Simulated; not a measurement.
# 1T-SnSSe monolayer in a perpendicular field

What dipole does a perpendicular field induce in the 1T-SnSSe monolayer, and does the gap follow? A positive field points along +c.

Main program and level: unnamed code; plane-wave DFT, PBE-D3(BJ), built-in PAW.

This is a report of a sequence of runs, with most program output left out.

### 1. The structure

The cell holds 3 atoms: 1 Se, 1 Sn and 1 S. Cell: a = 3.785 Å, b = 3.785 Å, c = 35.048 Å, α = 90.0°, β = 90.0°, γ = 120.0°. Vacuum lies along c.

### 2. Relaxation

The starting cell is a guess, so the in-plane lattice and the atoms are relaxed first, with the slab cut off from its images along the normal.

Contents of input.yaml:

```yaml
crystal:
  lattice:
    - [3.785, 0.0, 0.0]
    - [-1.8925, 3.2779061533, 0.0]
    - [0.0, 0.0, 35.0478710193]
  atoms:
    - { symbol: Se, position: [0.6666666667, 0.3333333333, 0.4707846588] }
    - { symbol: Sn, position: [0.0, 0.0, 0.5036951836] }
    - { symbol: S, position: [0.3333333333, 0.6666666667, 0.5292153412] }
  periodic: [true, true, false]
kpoints:
  mp_grid: { grid: [12, 12, 1] }
hamiltonian:
  xc: pbe
  dispersion: d3bj
scf:
  occupations: { method: fermi_dirac, width: 0.05 }
  convergence: { dr2_threshold: 1.0e-09 }
relax:
  f_tol: 0.004
  max_steps: 90
  cell: {}
output:
  write_potential: true
  write_density: true
  volumetric_format: npy
```

Command:

```bash
$ dft run input.yaml --threads 2 --pin off --max-ram 3072MiB --backend cpu --events-out ev --progress --plain --runs-dir out
```

Elapsed: 2.4 min, on 2 threads of Arm Neoverse V1, shared host; peak memory 0.67 GiB.

The steps of the relaxation:

```
step  energy less that of the first step (eV)  largest force component (eV/Å)  volume (Å³)
   1                                   0.0000                          5.1798       434.83
   2                                  -1.6999                          3.3378       442.24
   3                                  -2.4761                          1.3570       441.00
   4                                  -2.6073                          0.8175       433.55
   5                                  -2.6497                          0.1587       431.60
   6                                  -2.6533                          0.0241       427.93
   7                                  -2.6538                          0.0167       426.17
   8                                  -2.6538                          0.0004       425.92
  9*                                  -2.6535                          0.0004       425.92
```

Relaxation steps marked * repeat the geometry before them on a plane-wave basis chosen anew for their cell, so energy and pressure can jump there.

Forces are held to the 6 operations that the run works with; a distortion that breaks them can't arise in this run.

```
cell as run  before  after  change
      a (Å)   3.785  3.746  -1.0 %
      b (Å)   3.785  3.746  -1.0 %
```

The atoms that moved most (Å, along periodic axes as changes of fractional coordinates times the final cell, across vacuum about the mean position):

```
atom     dx     dy      dz  length
  S3  0.000  0.000   0.535   0.535
 Se1  0.000  0.000  -0.501   0.501
 Sn2  0.000  0.000  -0.034   0.034
```

The relaxed structure:

```
Se Sn S
1.0
     3.74600    0.00000    0.00000
    -1.87300    3.24413    0.00000
     0.00000    0.00000   35.04787
Se Sn S
1 1 1
Direct
  0.66667 0.33333 0.45650
  0.00000 0.00000 0.50273
  0.33333 0.66667 0.54447
```

The lattice constant a goes from 3.785 to 3.746 Å.

### 3. Atoms held, field 0

A sawtooth potential applies the field, turning back in the middle of the vacuum. With the dipole correction the typed value is the field outside the slab. The induced dipole is small, so the SCF threshold is tight.

The cell differs from the one that the last finished run ended in (c 35.048 → 21.083 Å).

Contents of input.yaml:

```yaml
crystal:
  lattice:
    - [3.7459998867, 0.0, 0.0]
    - [-1.8729999433, 3.2441310644, 0.0]
    - [0.0, 0.0, 21.0833524381]
  atoms:
    - { symbol: Se, position: [0.6666666667, 0.3333333333, 0.4268770835] }
    - { symbol: Sn, position: [0.0, 0.0, 0.5037342986] }
    - { symbol: S, position: [0.3333333333, 0.6666666667, 0.5731229165] }
kpoints:
  mp_grid: { grid: [12, 12, 1] }
  band_path:
    path: [[0, 0, 0], [0.5, 0, 0], [0.33333333, 0.33333333, 0], [0, 0, 0]]
    npoints: 16
hamiltonian:
  xc: pbe
  dispersion: d3bj
scf:
  occupations: { method: fermi_dirac, width: 0.02585 }
  convergence: { dr2_threshold: 1.0e-10 }
efield:
  axis: 3
  dipole_correction: true
  ramp_position: 0.97
  ramp_width: 0.06
  amplitude: 0
output:
  dos: { projected: true, e_range: [-6, 5] }
  write_potential: true
  write_density: true
  volumetric_format: npy
  elf: true
```

The job ended after 18 s (2 threads; peak memory 0.51 GiB).

Numbers from this step:

| Quantity | Value |
| --- | --- |
| dipole along the normal | -0.02255 e·Å |
| gap along the path | 0.9316 eV |
| smallest direct gap along the path | 1.382 eV |
| step between the vacuum levels | 0.3357 eV |
| ionisation energy, upper face | 6.317 eV |
| electron affinity, upper face | 5.385 eV |
| ionisation energy, lower face | 5.981 eV |
| gap, the smaller of path and mesh | 0.9316 eV |

Running mean over a fixed 2.8 Å (it still follows the layers) of the planar mean; the ramp of the sawtooth is left out. Electron's electrostatic potential energy less the Fermi level against z:

```
z (Å)  electron's electrostatic potential energy less the Fermi level (eV)
 2.93                                                                 5.51
 3.37                                                                 5.51
 3.81                                                                 5.51
 4.10                                                                 5.51
 4.54                                                                 5.51
 4.98                                                                 5.50
 5.42                                                                 5.50
 5.86                                                                 5.48
 6.15                                                                 5.44
 6.59                                                                 5.26
 7.03                                                                 4.61
 7.47                                                                 3.46
 7.91                                                                 2.15
 8.35                                                                0.685
 8.64                                                               -0.341
 9.08                                                                -1.63
 9.52                                                                -2.49
 9.96                                                                -3.13
10.40                                                                -3.63
10.69                                                                -3.87
11.13                                                                -3.86
11.57                                                                -3.08
12.01                                                                -2.00
12.45                                                               -0.771
12.74                                                                0.303
13.18                                                                 2.07
13.62                                                                 3.78
14.06                                                                 5.12
14.49                                                                 5.66
14.93                                                                 5.80
15.23                                                                 5.82
15.67                                                                 5.84
16.11                                                                 5.84
16.54                                                                 5.84
16.98                                                                 5.84
17.28                                                                 5.84
17.72                                                                 5.84
18.16                                                                 5.84
```

The density of states has structure finer than the step of the table below, so its rows give means over 0.2 eV, whole bins alone (the curve runs from -6 to 2.44 eV). Peaks (eV: height): -2.86: 6.65, -1.40: 7.46, -1.31: 16.8, -1.26: 6.56, -1.07: 4.67, 1.50: 6.89, 1.86: 7.22.

Density of states against energy, zero at the Fermi level of the run, which the smearing sets inside the gap; means over each step:

```
energy (eV)  density of states (states/eV a cell)
       -5.2                                     0
       -5.0                                 0.632
       -4.8                                  1.52
       -4.6                                  2.18
       -4.4                                  1.42
       -4.2                                  1.08
       -4.0                                  1.30
       -3.8                                  1.44
       -3.6                                  1.69
       -3.4                                  1.87
       -3.2                                  2.15
       -3.0                                  3.26
       -2.8                                  3.48
       -2.6                                  1.77
       -2.4                                  1.45
       -2.2                                  1.15
       -2.0                                  1.18
       -1.8                                  1.95
       -1.6                                  3.96
       -1.4                                  6.48
       -1.2                                  3.87
       -1.0                                  4.01
       -0.8                                  1.97
       -0.6                                  1.20
       -0.4                                 0.205
       -0.2                                     0
        0.0                                     0
        0.2                                     0
        0.4                                0.0260
        0.6                                 0.569
        0.8                                 0.800
        1.0                                 0.929
        1.2                                  1.13
        1.4                                  2.23
        1.6                                  2.29
        1.8                                  2.21
        2.0                                0.0344
        2.2                                     0
```

Projected DOS per atom over height of the atomic layer and energy from the Fermi level. Layers: Se Sn S from below.

Ten even steps from '0' (0.00 states/eV) to '9' (2.39 states/eV), each cell a mean:
```
000
111
232
111
010
000
000
100
602
908
807
102
112
325
324
213
112
111
222
000
000
000
```
Columns: height of the atomic layer (Å) from 9 to 12.1 (not evenly spaced); rows upwards: energy from the Fermi level (eV) from -5.96 to 2.41.

Electronic bands along the path, in eV, zero at the Fermi level of the run, which the smearing sets inside the gap:

```
  point  band 15  band 16  band 17  band 18  band 19  band 20  band 21  band 22
      Γ    -1.41    -1.41    -0.47    -0.47     1.26     2.85     4.36     4.36
halfway    -2.46    -2.30    -1.43    -0.67     1.51     3.79     5.15     5.28
      M    -2.93    -2.86    -1.31    -0.92     0.46     3.74     5.11     5.32
halfway    -3.75    -3.11    -1.48    -1.27     1.21     4.74     5.01     5.44
      K    -4.15    -3.88    -1.52    -1.37     1.51     4.92     5.03     6.28
halfway    -3.42    -2.08    -1.53    -1.06     1.82     4.45     4.72     5.33
      Γ    -1.41    -1.41    -0.47    -0.47     1.26     2.85     4.36     4.36
```

Valence density in the ca plane at fractional y = 0.000, with atoms of Sn within 0.2 Å of it. It is the smooth field of the valence electrons, not physical close to the nuclei.

Ten steps, logarithmic in the rise over the least value, from '0' (0 e/Å³) to '9' (14 e/Å³), each cell a mean:
```
00000000000000001248985210000000000000000000
00000000000000011235653210000000000000000000
00000000000000111222322211000000000000000000
00000000000001122221112221100000000000000000
00000000000001222211111222100000000000000000
00000000000001122211112222100000000000000000
00000000000000112222222221100000000000000000
00000000000000011224442211000000000000000000
00000000000000001246874210000000000000000000
00000000000000001258996210000000000000000000
```
Columns run along c (16.0 Å, from fractional 0.16 to 0.92 of the cell), rows up along a (3.7 Å). Atoms in or near the plane, at fractional coordinates: Sn at (0.50, 0.00).

ELF in the ca plane at fractional y = 0.000, with atoms of Sn within 0.2 Å of it. It is the smooth field of the valence electrons, not physical close to the nuclei.

Ten even steps from '0' (0.00) to '9' (0.74), each cell a mean:
```
00000000000000012330002320000000000000000000
00000000000001123433223332100000000000000000
00000000000124667643334666431000000000000000
00000000001257999863236899864100000000000000
00000000001369999863136899985200000000000000
00000000001368999863236899974200000000000000
00000000000146788753335787642100000000000000
00000000000012345533333443210000000000000000
00000000000000012331013321000000000000000000
00000000000000002330002320000000000000000000
```
Columns run along c (16.0 Å, from fractional 0.16 to 0.92 of the cell), rows up along a (3.7 Å). Atoms in or near the plane, at fractional coordinates: Sn at (0.50, 0.00).

Electrostatic potential energy in the ca plane at fractional y = 0.000, with atoms of Sn within 0.2 Å of it. With pseudopotentials it is smooth inside the atoms' cores, unlike the true potential.

Values in eV, 6 rows by 16 columns, each cell a mean:
```
  4   4   4   4   3   2  -9  -3  -9   2   4   4   4   4   4   4
  4   4   4   4   3   1  -4 -11  -3   2   4   4   4   4   4   4
  4   4   4   4   3  -2  -2  -1  -2   0   4   4   4   4   4   4
  4   4   4   4   3  -1  -2  -2  -2   1   4   4   4   4   4   4
  4   4   4   4   3   1  -6 -13  -5   2   4   4   4   4   4   4
  4   4   4   4   3   2  -9   2  -9   2   4   4   4   4   4   4
```
Columns run along c (16.0 Å, from fractional 0.16 to 0.92 of the cell; values clipped at the 3rd and 97th percentile), rows up along a (3.7 Å). Atoms in or near the plane, at fractional coordinates: Sn at (0.50, 0.00).

The gap is 0.93 eV, with the valence edge 6.32 eV and the conduction edge 5.39 eV under the upper vacuum level.

### 4. Single point, field 0.1 V/Å

Changes to input.yaml since step 3:

```diff
@@ -25,5 +25,4 @@
   ramp_width: 0.06
-  amplitude: 0
+  amplitude: 0.1
 output:
-  dos: { projected: true, e_range: [-6, 5] }
   write_potential: true
@@ -31,2 +30 @@
   volumetric_format: npy
-  elf: true
```

Wall time 18 s (2 threads); peak memory 0.47 GiB; 35 s of CPU time.

The dipole is 0.0114 e·Å, 0.0339 e·Å from its value without field, and the gap 0.939 eV.

### 5. Single point, field -0.1 V/Å

Changes to input.yaml since step 4:

```diff
@@ -25,3 +25,3 @@
   ramp_width: 0.06
-  amplitude: 0.1
+  amplitude: -0.1
 output:
```

Elapsed: 18 s, on 2 threads; peak memory 0.47 GiB; 35 s of CPU time.

The dipole is -0.0564 e·Å, -0.0339 e·Å from its value without field, and the gap 0.924 eV.

### 6. Response, atoms held

This step: plane-wave DFT, PBE-D3(BJ), built-in PAW; response to a field along the normal, atoms held.

The dipoles give the slope, and the difference of two potentials shows where the field is screened.

Numbers from this step:

| Property | Result |
| --- | --- |
| equivalent conductor thickness p/(ε₀AE) | 5.048 Å |
| distance between the outer atoms | 3.083 Å |

Table of dipole of the cell by applied field:

```
applied field (V/Å)  dipole of the cell (e·Å)
            -0.1000                   -0.0564
             0.0000                   -0.0225
             0.1000                    0.0114
```

Local field over the applied field, running mean. From the potentials at -0.1 and 0.1 V/Å; running mean over 2.5 Å. Table of local field over applied field by z:

```
z (Å)  local field over applied field
 4.10                           1.000
 4.54                           0.999
 4.98                           0.996
 5.42                           0.990
 5.86                           0.975
 6.30                           0.940
 6.73                           0.868
 7.17                           0.752
 7.61                           0.604
 8.05                           0.446
 8.49                           0.290
 8.93                           0.165
 9.37                          0.0925
 9.81                          0.0649
10.25                          0.0537
10.83                          0.0601
11.27                          0.0850
11.71                           0.128
12.15                           0.212
12.59                           0.341
13.03                           0.497
13.47                           0.652
13.91                           0.792
14.35                           0.896
14.79                           0.955
15.23                           0.982
15.67                           0.993
16.11                           0.998
16.54                           0.999
16.98                           1.000
```

Electrons, planar mean, per unit field. Table of induced electron density by z:

```
z (Å)  induced electron density (e/Å³ per V/Å)
 4.10                                   1.8e-6
 4.39                                   3.7e-6
 4.83                                   1.1e-5
 5.12                                   2.2e-5
 5.56                                   6.0e-5
 5.86                                   1.1e-4
 6.15                                   2.2e-4
 6.59                                   5.3e-4
 6.88                                   9.2e-4
 7.17                                  0.00154
 7.61                                  0.00285
 7.91                                  0.00352
 8.35                                  0.00265
 8.64                                  0.00150
 8.93                                  0.00101
 9.37                                   6.8e-4
 9.66                                  -1.5e-4
 9.96                                 -0.00112
10.40                                  -5.1e-4
10.69                                   1.5e-4
11.13                                   9.4e-4
11.42                                   4.3e-4
11.71                                  -6.6e-4
12.15                                 -0.00115
12.45                                 -0.00184
12.74                                 -0.00307
13.18                                 -0.00334
13.47                                 -0.00249
13.91                                 -0.00123
14.20                                  -7.1e-4
14.49                                  -3.9e-4
14.93                                  -1.5e-4
15.23                                  -7.8e-5
15.52                                  -3.9e-5
15.96                                  -1.4e-5
16.25                                  -6.6e-6
16.69                                  -2.2e-6
16.98                                  -1.0e-6
```

The smaller of the gaps on the path and on the k-mesh, counted as 0 under 0.03 eV. Table of gap by applied field:

```
applied field (V/Å)  gap (eV)
            -0.1000     0.924
             0.0000     0.932
             0.1000     0.939
```

By hand: between -0.1 and 0.1 V/Å the dipole changes by 0.06780 e·Å, a slope of 0.3390 e·Å²/V. A perfect conductor of thickness t has p = ε₀AEt, so t = 180.95 × 0.3390 / 12.153 = 5.05 Å (e/ε₀ = 180.95 V·Å, A in Å²).

The induced dipole is that of a conductor 5.05 Å thick.

### 7. Summary of results

```yaml
gap_without_field: 0.932 eV
ionisation_energy_upper_face: 6.32 eV
electron_affinity_upper_face: 5.39 eV
step_between_the_vacuum_levels: 0.336 eV
equivalent_conductor_thickness_atoms_held: 5.05 Å
```

**Reading.** The induced dipole equals that of a perfect conductor 5.05 Å thick, while the outer atoms lie 3.08 Å apart; an out-of-plane ε follows only once a thickness t is chosen, by 1 − 1/ε = 5.05 Å / t. The two faces differ: the vacuum level above lies 0.34 eV higher than the one below. The gap stays within 0.01 eV of 0.93 eV over the fields run, up to 0.1 V/Å in size. Semilocal functionals give gaps that are too small, and excitons are not included. Spin-orbit coupling is left out, which matters for the bands of elements this heavy.

[Logs are printed without paths, hosts, clocks, repeated set-up lines and the standing remarks that a program may print on its own settings, such as how far it seeks lower states.]

[Hosts, paths, dates, database ids (printed as entryN), source tags and the programs' standing remarks are cut or masked in the printed files.]

[Maps of the electrostatic potential energy from the program leave out the sawtooth potential of an applied field or a dipole correction, so their vacuum need not be flat; planar profiles and work functions include it.]

[The density of states shown here was stored with 400 of the rows of the run's finer table, so its peaks can read low, often by over a quarter, or be missed, and its means over a window can be off by a tenth or more.]
